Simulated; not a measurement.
## Gap series from Pt(110) / 4.75 Å vacuum / Pt(110)

The cell holds 34 atoms: 34 Pt. Its edges and angles: a = 2.773 Å, b = 3.922 Å, c = 63.120 Å, α = 90.0°, β = 90.0°, γ = 90.0°. It derives from Pt. Regions: left lead, 17 atoms (17 Pt); right lead, 17 atoms (17 Pt). Vacuum lies along c.

```yaml
method: plane-wave DFT, PBEsol, PAW files; density and current solved under bias between two reservoirs (Landauer), atoms on ideal sites; PAW set soft_1
program: unnamed code
settings_of_one_run: cutoff 420 eV, 7×5×1 k-mesh, Fermi-Dirac occupations, smearing width 0.1 eV, left face Pt(110), right face Pt(110), gap 4.75 A, plane to plane, PAW set soft 1
cost: 3 runs, 68 min in all on 4 threads of Arm Neoverse V2, shared host (the runs of this entry)
notes: The program’s warnings: xc potential rough in thin density. On every other k-point the current at 6.5 Å differs by up to 0.61 % (at 0.6 V), a sign, though no proof, that the mesh serves. Spin-orbit coupling is left out, which matters for Pt.
i_v_at_0p6_v_gap_3p25_a: 0.7367 G0 per cell
i_v_at_0p6_v_gap_4p75_a: 0.1333 G0 per cell
i_v_at_0p6_v_gap_6p5_a: 0.003121 G0 per cell
decay_constant_beta_over_all_gaps: 1.69 Å⁻¹
decay_constant_beta_between_the_two_widest_gaps: 2.15 Å⁻¹
apparent_barrier_2beta_2_8m_from_the_widest_gaps: 4.38 eV
```

Between the two widest gaps the current (at 0.6 V) falls by a factor of 8.5 per ångström (β = 2.1 Å⁻¹), an apparent barrier of 4.4 eV. The gaps are counted from plane to plane of nuclei.

[Logs are printed without paths, hosts, clocks, repeated set-up lines and the standing remarks that a program may print on its own settings, such as how far it seeks lower states.]

[Hosts, paths, dates, database ids (printed as entryN), source tags and the programs' standing remarks are cut or masked in the printed files.]
